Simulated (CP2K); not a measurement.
Consider morpholine at its PBE geometry (Å).

```xyz
15

C     1.1945   -0.5501   -0.3395
C     0.0567   -1.4830    0.0606
O    -1.2215   -0.9356   -0.3065
C    -1.4083    0.3446    0.3212
C    -0.3050    1.3215   -0.0714
N     0.9914    0.7490    0.3149
H     1.2130   -0.4746   -1.4470
H     2.1541   -0.9749   -0.0098
H     0.0850   -1.6566    1.1529
H     0.1352   -2.4473   -0.4582
H    -1.4197    0.2199    1.4204
H    -2.3914    0.7049   -0.0093
H    -0.4519    2.2750    0.4572
H    -0.3804    1.5170   -1.1617
H     1.7484    1.3899    0.0763
```

Method: CP2K XAS_TDP, all-electron GAPW, PBEh(45%), aug-cc-pVDZ, TDA, no relativity.

**Question.** Predict the bright core excitations at the C K edge.

Leading lines: C1 284.35 eV and C2 285.00 eV. The leading line of an atom is its first one with 35 % of the strongest within 2.5 eV of its lowest line over the strength cut. 

The first six lines of each atom with a strength over 0.0015:

```csv
atom,energy (eV),states,"strength, one atom"
"C1 (bonded to C, N and 2 H), 2 alike",284.35,1,0.0128
,284.99,1,0.0194
,285.30,1,0.0048
,285.69,1,0.0016
,286.01,1,0.0053
,286.27,1,0.0047
"C2 (bonded to C, O and 2 H), 2 alike",285.00,1,0.0222
,285.55,1,0.0214
,285.64,1,0.0155
,285.99,1,0.0042
,286.66,1,0.0064
,287.17,1,0.0052
```

Lines are vertical, at one geometry, with no vibrational structure. Without a correction of the core level, line positions, and the gaps between valence and Rydberg lines, follow the share of exact exchange. At this level such K lines come out 3 to 6 eV under measured ones. These values hold no scalar relativity, about 0.1 eV for C 1s. Rydberg lines, and the discretised continuum above threshold, depend on the basis and the box.

Measured cost: 88 s on 2 threads of Arm Neoverse V2, shared host (CP2K, core-level spectrum, PBEh(45%), all-electron, C4H9NO, 15 atoms, basis aug-cc-pVDZ).

[Banner, clock and machine lines of the logs are left out without a mark of their own.]

[Logs are printed without paths, hosts, clocks, repeated set-up lines and the standing remarks that a program may print on its own settings, such as how far it seeks lower states.]

[Hosts, paths, dates, database ids (printed as entryN), source tags and the programs' standing remarks are cut or masked in the printed files.]
